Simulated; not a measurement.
# Simulated STM of Rh(221)

Aim: Tersoff-Hamann images and vacuum spectra of Rh(221).

Method: plane-wave DFT, PBE-D3(BJ), built-in PAW, in the first sound run; inputs show where later runs differ.

## Step 1: The starting structure

The cell holds 15 atoms: 15 Rh. Cell: a = 2.687 Å, b = 8.061 Å, c = 25.867 Å, α = 90.0°, β = 90.0°, γ = 90.0°. Vacuum lies along c.

## Step 2: Relaxation

The structure is relaxed first, because levels and dipoles at a surface follow the positions of the outer atoms.

input.yaml

```yaml
crystal:
  lattice:
    - [2.68700577, 0.0, 0.0]
    - [0.0, 8.06101731, 0.0]
    - [0.0, 0.0, 25.8666666667]
  atoms:
    - { symbol: Rh, position: [0.5, 0.83333333, 0.3286082474] }
    - { symbol: Rh, position: [0.0, 0.11111111, 0.3530927835] }
    - { symbol: Rh, position: [0.5, 0.38888889, 0.3775773196] }
    - { symbol: Rh, position: [0.0, 0.66666667, 0.4020618557] }
    - { symbol: Rh, position: [0.5, 0.94444444, 0.4265463918] }
    - { symbol: Rh, position: [0.0, 0.22222222, 0.4510309278] }
    - { symbol: Rh, position: [0.5, 0.5, 0.4755154639] }
    - { symbol: Rh, position: [0.0, 0.77777778, 0.5] }
    - { symbol: Rh, position: [0.5, 0.05555556, 0.5244845361] }
    - { symbol: Rh, position: [0.0, 0.33333333, 0.5489690722] }
    - { symbol: Rh, position: [0.5, 0.61111111, 0.5734536082] }
    - { symbol: Rh, position: [0.0, 0.88888889, 0.5979381443] }
    - { symbol: Rh, position: [0.5, 0.16666667, 0.6224226804] }
    - { symbol: Rh, position: [0.0, 0.44444444, 0.6469072165] }
    - { symbol: Rh, position: [0.5, 0.72222222, 0.6713917526] }
kpoints:
  mp_grid: { grid: [10, 4, 1] }
hamiltonian:
  xc: pbe
  dispersion: d3bj
scf:
  occupations: { method: fermi_dirac, width: 0.1 }
  convergence: { dr2_threshold: 1.0e-08 }
efield:
  axis: 3
  dipole_correction: true
  ramp_position: 0.97
  ramp_width: 0.06
relax:
  f_tol: 0.015
  max_steps: 90
  constraints: [{ sites: [0, 1, 2, 3, 4] }]
output:
  write_potential: true
  write_density: true
  volumetric_format: npy
```

Started as:

```sh
> dft run input.yaml --threads 4 --pin off --max-ram 12288MiB --backend cpu --events-out ev --progress --plain --runs-dir out
```

Numbers of over 12 decimals in the logs are rounded to 6 here.

The log of the run:

```text
Engine: dft, aarch64-unknown-linux-gnu
Pseudopotentials: kind: paw
Pseudopotential: Rh, paw, valence charge 17, recommended cutoff 420 eV (normal), Rh.paw
Functional definition: PBE
  parameter kappa = 0.804
  parameter beta = 0.066725
  exchange = pbe_x(kappa = kappa, mu = beta*pi^2/3)
  correlation = pbe_c(beta = beta)
Crystal: 15 atoms, lattice volume = 560.272 Å³
Basis set: ecut = 420 eV, 11025 PW (Γ), exchange–correlation on 36×108×360 points (8 copies of the dense FFT grid, shifted against one another)
Bands: 153, of which v1, the nominal top of the filled ones, is band 128 counted from 1 (127 counted from 0)
Symmetry: 2 space group operations
k-points: 18 of 40 (time reversal used)
Non-local potential: Rh, projectors of the file, l = 0: 3, l = 1: 2, l = 2: 2, l = 3: 1
PAW form: soft (Blöchl's): semilocal exchange-correlation on the pseudo side does not see the compensation charge
PAW one-centre angular grid: Rh, 590 points (default); XC on 64 Gauss nodes
Initial density: superposition of atomic densities (neutral atoms: chi_scale 0, normalization atom), corrected by the library's trained network
Initial wavefunctions: pseudopotential atomic-orbital guess
Functional: x = pbe(κ = 0.804, μ = 0.219515), c = pbe(β = 0.066725)
SCF iter   1: F=—  HF=-96044.661794 eV  |F-HF|=—  |Δ(HF+E_count)|=         —  Δρ=5.47e-3  dr2=4.91e-1  ethr=1.77e-3  p=-0.000 e·Å  D=-9.60e-10 V/Å  ΔV_dip=0.00 eV  dr2_dipole=2.33e-7  V_vac-E_F(+/−)=4.68/4.68 eV  ⟨swp⟩=7.8  Hψ=11982  notcnv=0  defer=41
efield: sawtooth ramp at fractional position 0.9700 (set: `efield.ramp_position`, or a place that a band, a saddle search or an elastic batch's reference lends), width 0.0600; the density the first Hamiltonian is built on has a dipole p = -0.000 e·Å; the dipole correction subtracts the counter field D = -9.60e-10 V/Å, which shifts the + side's vacuum level by +0.00 eV against the − side's; the planar-averaged density in the ramp window peaks in size at 1.1e-5 e/Å³
preconditioner: auto → LDOS  [metal: Δε(μ)=0.014 eV  Ē_g=5.310 eV  σ=0.100 eV  W_gap=0.04  n_scr=106 (ndim 8)  ℏωp=18.2 eV  f_vac=0.574  D(μ)=24.19/eV (n_scr^D=202)  β→1.0]
SCF iter   2: F=—  HF=-96044.663314 eV  |F-HF|=—  |Δ(HF+E_count)|=   1.52e-3  Δρ=2.15e-3  dr2=1.98e-2  ethr=1.93e-4  p=-0.000 e·Å  D=-6.51e-6 V/Å  ΔV_dip=0.00 eV  dr2_dipole=5.57e-7  V_vac-E_F(+/−)=4.87/4.87 eV  ⟨swp⟩=2.1  Hψ=3788  notcnv=0  defer=65
SCF iter   3: F=—  HF=-96044.662364 eV  |F-HF|=—  |Δ(HF+E_count)|=   9.50e-4  Δρ=1.22e-3  dr2=1.36e-2  ethr=7.75e-6  p=-0.000 e·Å  D=-8.58e-7 V/Å  ΔV_dip=0.00 eV  dr2_dipole=1.18e-8  V_vac-E_F(+/−)=4.85/4.85 eV  ⟨swp⟩=3.1  Hψ=6068  notcnv=0  defer=65
SCF iter   4: F=—  HF=-96044.660190 eV  |F-HF|=—  |Δ(HF+E_count)|=   2.17e-3  Δρ=4.81e-4  dr2=1.78e-3  ethr=5.34e-6  p=-0.000 e·Å  D=-5.91e-9 V/Å  ΔV_dip=0.00 eV  dr2_dipole=1.17e-8  V_vac-E_F(+/−)=4.86/4.86 eV  ⟨swp⟩=2.1  Hψ=3878  notcnv=0  defer=65
SCF iter   5: F=—  HF=-96044.660072 eV  |F-HF|=—  |Δ(HF+E_count)|=   1.18e-4  Δρ=1.12e-4  dr2=1.44e-4  ethr=6.98e-7  p=-0.000 e·Å  D=-1.83e-7 V/Å  ΔV_dip=0.00 eV  dr2_dipole=4.92e-10  V_vac-E_F(+/−)=4.86/4.86 eV  ⟨swp⟩=2.5  Hψ=4034  notcnv=0  defer=65
SCF iter   6: F=—  HF=-96044.660097 eV  |F-HF|=—  |Δ(HF+E_count)|=   2.48e-5  Δρ=3.13e-5  dr2=1.35e-5  ethr=5.66e-8  p=-0.000 e·Å  D=-2.06e-8 V/Å  ΔV_dip=0.00 eV  dr2_dipole=6.62e-11  V_vac-E_F(+/−)=4.86/4.86 eV  ⟨swp⟩=2.1  Hψ=4041  notcnv=0  defer=65
SCF iter   7: F=—  HF=-96044.659740 eV  |F-HF|=—  |Δ(HF+E_count)|=   3.57e-4  Δρ=1.29e-5  dr2=1.30e-6  ethr=5.28e-9  p=0.000 e·Å  D=3.03e-8 V/Å  ΔV_dip=-0.00 eV  dr2_dipole=1.76e-11  V_vac-E_F(+/−)=4.86/4.86 eV  ⟨swp⟩=2.1  Hψ=3949  notcnv=0  defer=65
SCF iter   8: F=—  HF=-96044.659743 eV  |F-HF|=—  |Δ(HF+E_count)|=   2.80e-6  Δρ=3.94e-6  dr2=1.24e-7  ethr=5.11e-10  p=0.000 e·Å  D=6.10e-9 V/Å  ΔV_dip=-0.00 eV  dr2_dipole=5.67e-13  V_vac-E_F(+/−)=4.86/4.86 eV  ⟨swp⟩=2.1  Hψ=3949  notcnv=0  defer=64
SCF iter   9: F=—  HF=-96044.659743 eV  |F-HF|=—  |Δ(HF+E_count)|=   4.44e-7  Δρ=1.49e-6  dr2=2.50e-8  ethr=4.85e-11  p=0.000 e·Å  D=2.26e-9 V/Å  ΔV_dip=-0.00 eV  dr2_dipole=2.53e-13  V_vac-E_F(+/−)=4.86/4.86 eV  ⟨swp⟩=2.2  Hψ=4037  notcnv=0  defer=64
SCF iter  10: F=-96044.659743 eV  HF=-96044.659743 eV  |F-HF|=2.57e-8  |Δ(HF+E_count)|=   6.21e-8  Δρ=6.14e-7  dr2=3.74e-9  ethr=3.92e-12  p=0.000 e·Å  D=3.00e-9 V/Å  ΔV_dip=-0.00 eV  dr2_dipole=2.30e-14  V_vac-E_F(+/−)=4.86/4.86 eV  ⟨swp⟩=9.2  Hψ=18580  notcnv=0
SCF 1 converged in 10 iterations: F = -96044.659743 eV  dr2 = 3.74e-9
  greatest PAW one-centre occupation: 1.000 electrons in one spin orbital (limit 2), on the Rh atom at site 6 (counted from 0), in its partial waves of l = 0
relax step   1: F+E_penalty+E_count = -96044.65974314 eV  Δ(F+E_penalty+E_count) = +0.000e0 eV  max|allowed force component| = 8.319e-1 eV/Å  Δτ_max = 0.0000 Å  (10 SCF iters, accepted)
Initial density: handed on by an earlier stage of this run
Initial wavefunctions: those handed on with the density
iter 1 solved again at ethr=2.74e-3 eV; its pass at ethr=3.10e-3 eV (dr2=6.99e0 eV) is discarded
SCF iter   1: F=—  HF=-96044.836635 eV  |F-HF|=—  |Δ(HF+E_count)|=         —  Δρ=1.49e-2  dr2=6.03e0  ethr=2.74e-3  p=0.000 e·Å  D=2.93e-7 V/Å  ΔV_dip=-0.00 eV  dr2_dipole=1.89e0  V_vac-E_F(+/−)=4.84/4.84 eV  ⟨swp⟩=1.1  Hψ=8931  notcnv=0  defer=87
efield: sawtooth ramp at fractional position 0.9700 (set: `efield.ramp_position`, or a place that a band, a saddle search or an elastic batch's reference lends), width 0.0600; the density the first Hamiltonian is built on has a dipole p = 0.000 e·Å; the dipole correction subtracts the counter field D = 2.93e-7 V/Å, which shifts the + side's vacuum level by -0.00 eV against the − side's; the planar-averaged density in the ramp window peaks in size at 3.8e-6 e/Å³
preconditioner: auto → LDOS  [metal: Δε(μ)=0.004 eV  Ē_g=5.388 eV  σ=0.100 eV  W_gap=0.01  n_scr=106 (ndim 8)  ℏωp=18.2 eV  f_vac=0.579  D(μ)=24.46/eV (n_scr^D=206)  β→1.0]
SCF iter   2: F=—  HF=-96044.743501 eV  |F-HF|=—  |Δ(HF+E_count)|=   9.31e-2  Δρ=5.44e-3  dr2=1.37e-1  ethr=2.36e-3  p=-0.002 e·Å  D=-6.48e-4 V/Å  ΔV_dip=0.02 eV  dr2_dipole=1.33e-2  V_vac-E_F(+/−)=4.89/4.87 eV  ⟨swp⟩=2.3  Hψ=3001  notcnv=0  defer=86
SCF iter   3: F=—  HF=-96044.740383 eV  |F-HF|=—  |Δ(HF+E_count)|=   3.12e-3  Δρ=3.83e-3  dr2=9.28e-2  ethr=5.38e-5  p=0.008 e·Å  D=2.49e-3 V/Å  ΔV_dip=-0.06 eV  dr2_dipole=5.78e-3  V_vac-E_F(+/−)=4.80/4.87 eV  ⟨swp⟩=3.0  Hψ=6285  notcnv=0  defer=87
[...]
SCF iter   1: F=—  HF=-96044.736388 eV  |F-HF|=—  |Δ(HF+E_count)|=         —  Δρ=2.01e-3  dr2=9.76e-2  ethr=3.38e-4  p=-0.000 e·Å  D=-9.51e-5 V/Å  ΔV_dip=0.00 eV  dr2_dipole=2.94e-2  V_vac-E_F(+/−)=4.86/4.86 eV  ⟨swp⟩=2.9  Hψ=3914  notcnv=0  defer=79
efield: sawtooth ramp at fractional position 0.9700 (set: `efield.ramp_position`, or a place that a band, a saddle search or an elastic batch's reference lends), width 0.0600; the density the first Hamiltonian is built on has a dipole p = -0.000 e·Å; the dipole correction subtracts the counter field D = -9.51e-5 V/Å, which shifts the + side's vacuum level by +0.00 eV against the − side's; the planar-averaged density in the ramp window peaks in size at 2.4e-6 e/Å³
preconditioner: auto → LDOS  [metal: Δε(μ)=0.005 eV  Ē_g=5.362 eV  σ=0.100 eV  W_gap=0.01  n_scr=106 (ndim 8)  ℏωp=18.2 eV  f_vac=0.578  D(μ)=24.19/eV (n_scr^D=202)  β→1.0]
SCF iter   2: F=—  HF=-96044.734683 eV  |F-HF|=—  |Δ(HF+E_count)|=   1.70e-3  Δρ=6.40e-4  dr2=1.70e-3  ethr=3.83e-5  p=0.000 e·Å  D=4.31e-5 V/Å  ΔV_dip=-0.00 eV  dr2_dipole=2.54e-5  V_vac-E_F(+/−)=4.87/4.87 eV  ⟨swp⟩=1.1  Hψ=3170  notcnv=0  defer=79
SCF iter   3: F=—  HF=-96044.734819 eV  |F-HF|=—  |Δ(HF+E_count)|=   1.36e-4  Δρ=4.28e-4  dr2=1.08e-3  ethr=6.67e-7  p=0.001 e·Å  D=2.02e-4 V/Å  ΔV_dip=-0.01 eV  dr2_dipole=6.03e-5  V_vac-E_F(+/−)=4.86/4.87 eV  ⟨swp⟩=3.1  Hψ=6091  notcnv=0  defer=79
SCF iter   4: F=—  HF=-96044.734603 eV  |F-HF|=—  |Δ(HF+E_count)|=   2.15e-4  Δρ=9.61e-5  dr2=7.78e-5  ethr=4.25e-7  p=0.000 e·Å  D=4.30e-5 V/Å  ΔV_dip=-0.00 eV  dr2_dipole=2.91e-8  V_vac-E_F(+/−)=4.86/4.87 eV  ⟨swp⟩=2.0  Hψ=4054  notcnv=0  defer=79
SCF iter   5: F=—  HF=-96044.733902 eV  |F-HF|=—  |Δ(HF+E_count)|=   7.01e-4  Δρ=4.06e-5  dr2=1.95e-5  ethr=3.05e-8  p=-0.000 e·Å  D=-2.22e-5 V/Å  ΔV_dip=0.00 eV  dr2_dipole=2.16e-7  V_vac-E_F(+/−)=4.87/4.87 eV  ⟨swp⟩=2.7  Hψ=4268  notcnv=0  defer=79
SCF iter   6: F=—  HF=-96044.734320 eV  |F-HF|=—  |Δ(HF+E_count)|=   4.17e-4  Δρ=1.58e-5  dr2=2.50e-6  ethr=7.65e-9  p=-0.000 e·Å  D=-4.78e-5 V/Å  ΔV_dip=0.00 eV  dr2_dipole=8.15e-8  V_vac-E_F(+/−)=4.87/4.87 eV  ⟨swp⟩=2.1  Hψ=3544  notcnv=0  defer=79
SCF iter   7: F=—  HF=-96044.734321 eV  |F-HF|=—  |Δ(HF+E_count)|=   1.56e-6  Δρ=3.82e-6  dr2=1.02e-7  ethr=9.79e-10  p=-0.000 e·Å  D=-6.82e-5 V/Å  ΔV_dip=0.00 eV  dr2_dipole=6.48e-10  V_vac-E_F(+/−)=4.87/4.87 eV  ⟨swp⟩=2.1  Hψ=3804  notcnv=0  defer=79
SCF iter   8: F=—  HF=-96044.734321 eV  |F-HF|=—  |Δ(HF+E_count)|=   2.63e-7  Δρ=1.16e-6  dr2=1.31e-8  ethr=4.01e-11  p=-0.000 e·Å  D=-7.58e-5 V/Å  ΔV_dip=0.00 eV  dr2_dipole=5.38e-10  V_vac-E_F(+/−)=4.87/4.87 eV  ⟨swp⟩=2.1  Hψ=4758  notcnv=0  defer=79
SCF iter   9: F=-96044.734321 eV  HF=-96044.734321 eV  |F-HF|=1.28e-8  |Δ(HF+E_count)|=   7.00e-8  Δρ=3.85e-7  dr2=1.57e-9  ethr=3.92e-12  p=-0.000 e·Å  D=-7.86e-5 V/Å  ΔV_dip=0.00 eV  dr2_dipole=8.40e-11  V_vac-E_F(+/−)=4.87/4.87 eV  ⟨swp⟩=9.1  Hψ=18305  notcnv=0
SCF 4 converged in 9 iterations: F = -96044.734321 eV  dr2 = 1.57e-9
relax step   4: F+E_penalty+E_count = -96044.73432141 eV  Δ(F+E_penalty+E_count) = -3.317e-3 eV  max|allowed force component| = 9.474e-3 eV/Å  Δτ_max = 0.0293 Å  (9 SCF iters, accepted)
NSCF: frozen V_eff on 18 k-points
the band table was solved once a step of the walk had ended and its energy, with any forces and stress, was formed, with the checks that follow a solve (13199 applications of the Hamiltonian). They found nothing against the state; the energy, forces and stress were not computed again (output.eigenvalues in the input reference)
WARN: The output density's exchange-correlation potential varies sharply where the density is thin. Do not read a vacuum level from v_tot or v_xc, or from such a field of the output density. On a cell that repeats whose density bears no net charge and no dipole along the vacuum's axis use v_es (v_loc + v_h of the components); under efield.dipole_correction with no amplitude use v_es + v_field, which holds any externa [...]
SCF converged after 9 iterations
Free energy (F): -96044.734321 eV
Harris-Foulkes:  -96044.734321 eV  (|F-HF|=1.28e-8)
Internal energy: -96043.932436 eV  (E = F + TS)
E sigma→0 (E₀):  -96044.333379 eV
Entropy (-TS):   -0.801885 eV (-53.459 meV/atom)
Fermi energy:    5.163273 eV
Dipole field:    D = -0.000086 V/Å  (p = -0.000266 e·Å, saw-weighted, corrected)
Work function:   Φ+ = 4.8678 eV   Φ− = 4.8656 eV
Levels:          The Fermi level and band energies are counted from a zero that moves with the ramp; work functions are not
--- Per-component energies (eV) ---
  E_band       = -5609.908048
  E_kinetic    = 8591.707346
  E_local      = -496836.960546  (includes V_loc(G=0)·N_el)
  E_nonlocal   = 5331.087425
  E_hartree    = 242771.621366
  E_xc         = -3319.435088
  E_vxc        = -4165.810975  (∫ρ·V_xc dr)
  E_paw        = -53807.987969  (= ΣΔE_a)
  E_vpaw       = -4073.195090  (= ΣTr[D̂ρ^β])
  E_aug_tail   = 0.012744  (compensation charges beyond the density's cutoff)
  E_efield     = 0.000000  (sawtooth field / dipole correction)
  E_vefield    = -0.000597  (∫n·V_field dr)
  E_ewald      = 201233.348502
  E_disp       = -7.326216  (pairwise vdW)
  E_smearing   = -0.801885  (= −TS)
  E_closure    = -0.000000  (closes the sum)
  Σ components = -96044.734321   (vs F -96044.734321, Δ=0.00e0)
--- Forces (eV/Å), atoms counted from 1 ---
  atom   1  Rh     0.00000000     0.22714677     0.80834229
  atom   2  Rh     0.00000000    -0.12922281     0.07716051
  atom   3  Rh     0.00000000    -0.09669678    -0.08389359
  atom   4  Rh     0.00000000    -0.07335831    -0.50250638
  atom   5  Rh     0.00000000     0.07184935    -0.29551420
  atom   6  Rh     0.00000000     0.00065017    -0.00342778
  atom   7  Rh     0.00000000     0.00018203     0.00029210
  atom   8  Rh     0.00000000     0.00051967     0.00074959
  atom   9  Rh     0.00000000    -0.00028916    -0.00187380
  atom  10  Rh     0.00000000     0.00024161     0.00075268
  atom  11  Rh     0.00000000    -0.00670879    -0.00945739
  atom  12  Rh     0.00000000     0.00023604     0.00150509
  atom  13  Rh     0.00000000    -0.00332241    -0.00085965
  atom  14  Rh     0.00000000     0.00489853    -0.00074238
  atom  15  Rh     0.00000000     0.00387358     0.00947357
  max |Σ_I F_I| component: 6.66e-7 eV/Å
--- Band table (eV; the first three rows and the last of 18) ---
  k-point 0: bands = [... 124 lower, 4.6270, 4.6336, 4.8137, 4.9268, 4.9893, 5.0102, 5.1020, 5.1383, ... 21 higher]
  k-point 1: bands = [... 124 lower, 4.7747, 4.8031, 4.8486, 5.0435, 5.1150, 5.1496, 5.2537, 5.3154, ... 21 higher]
  k-point 2: bands = [... 124 lower, 4.7755, 4.9050, 4.9602, 4.9839, 5.0578, 5.2082, 5.2419, 5.3187, ... 21 higher]
  k-point 17: bands = [... 124 lower, 5.6761, 5.6833, 5.7203, 5.7378, 5.8857, 5.9098, 5.9413, 5.9583, ... 21 higher]
--- Relaxed structure (4 steps of the walk, 4 accepted, 0 SCFs on fresh bases) ---
  F+E_penalty+E_count = -96044.73432141 eV   max|allowed force component| = 9.474e-3 eV/Å
  atoms:
    - { symbol: Rh, position: [0.500000, 0.833333, 0.3286082474] }
    - { symbol: Rh, position: [0.0, 0.111111, 0.3530927835] }
    - { symbol: Rh, position: [0.500000, 0.38888889, 0.3775773196] }
    - { symbol: Rh, position: [0.0, 0.666667, 0.4020618557] }
    - { symbol: Rh, position: [0.500000, 0.944444, 0.4265463918] }
    - { symbol: Rh, position: [0.0, 0.224182, 0.450069] }
    - { symbol: Rh, position: [0.500000, 0.500949, 0.475232] }
    - { symbol: Rh, position: [0.0, 0.778194, 0.499487] }
    - { symbol: Rh, position: [0.500000, 0.054861, 0.523084] }
    - { symbol: Rh, position: [0.0, 0.330819, 0.547454] }
    - { symbol: Rh, position: [0.500000, 0.610313, 0.571741] }
    - { symbol: Rh, position: [0.0, 0.891930, 0.598053] }
    - { symbol: Rh, position: [0.500000, 0.168250, 0.620740] }
    - { symbol: Rh, position: [0.0, 0.442939, 0.644210] }
    - { symbol: Rh, position: [0.500000, 0.716571, 0.666242] }
```

Wall time 3.9 min (4 threads of Arm Neoverse V1, shared host); peak memory 2.2 GiB.

The steps of the relaxation:

| step | energy less that of the first step (eV) | largest force component (eV/Å) |
| --- | --- | --- |
| 1 | 0.0000 | 0.8319 |
| 2 | -0.0610 | 0.4693 |
| 3 | -0.0713 | 0.2109 |
| 4 | -0.0746 | 0.0095 |

The run keeps the 2 symmetry operations that it works with, so distortions that break them were not tested.

The atoms that moved most (Å):

| atom | dx | dy | dz | length |
| --- | --- | --- | --- | --- |
| Rh15 | 0.000 | -0.046 | -0.133 | 0.141 |
| Rh14 | 0.000 | -0.012 | -0.070 | 0.071 |
| Rh13 | 0.000 | 0.013 | -0.044 | 0.045 |
| Rh11 | 0.000 | -0.006 | -0.044 | 0.045 |
| Rh10 | 0.000 | -0.020 | -0.039 | 0.044 |
| Rh9 | 0.000 | -0.006 | -0.036 | 0.037 |
| Rh6 | 0.000 | 0.016 | -0.025 | 0.029 |
| Rh12 | 0.000 | 0.025 | 0.003 | 0.025 |

This step gave:

| Property | Result |
| --- | --- |
| energy at zero smearing | -96044.3334 eV |
| work function, upper face | 4.868 eV |
| dipole along the normal | -2.66e-4 e·Å |

The relaxation took 4 steps and lowered the energy by 0.075 eV; the largest force on the free atoms ends at 0.0095 eV/Å.

The work function of the upper face is 4.87 eV.

[end of part 1 of 4]

[Logs are printed without paths, hosts, clocks, repeated set-up lines and the standing remarks that a program may print on its own settings, such as how far it seeks lower states.]

[Hosts, paths, dates, database ids (printed as entryN), source tags and the programs' standing remarks are cut or masked in the printed files.]
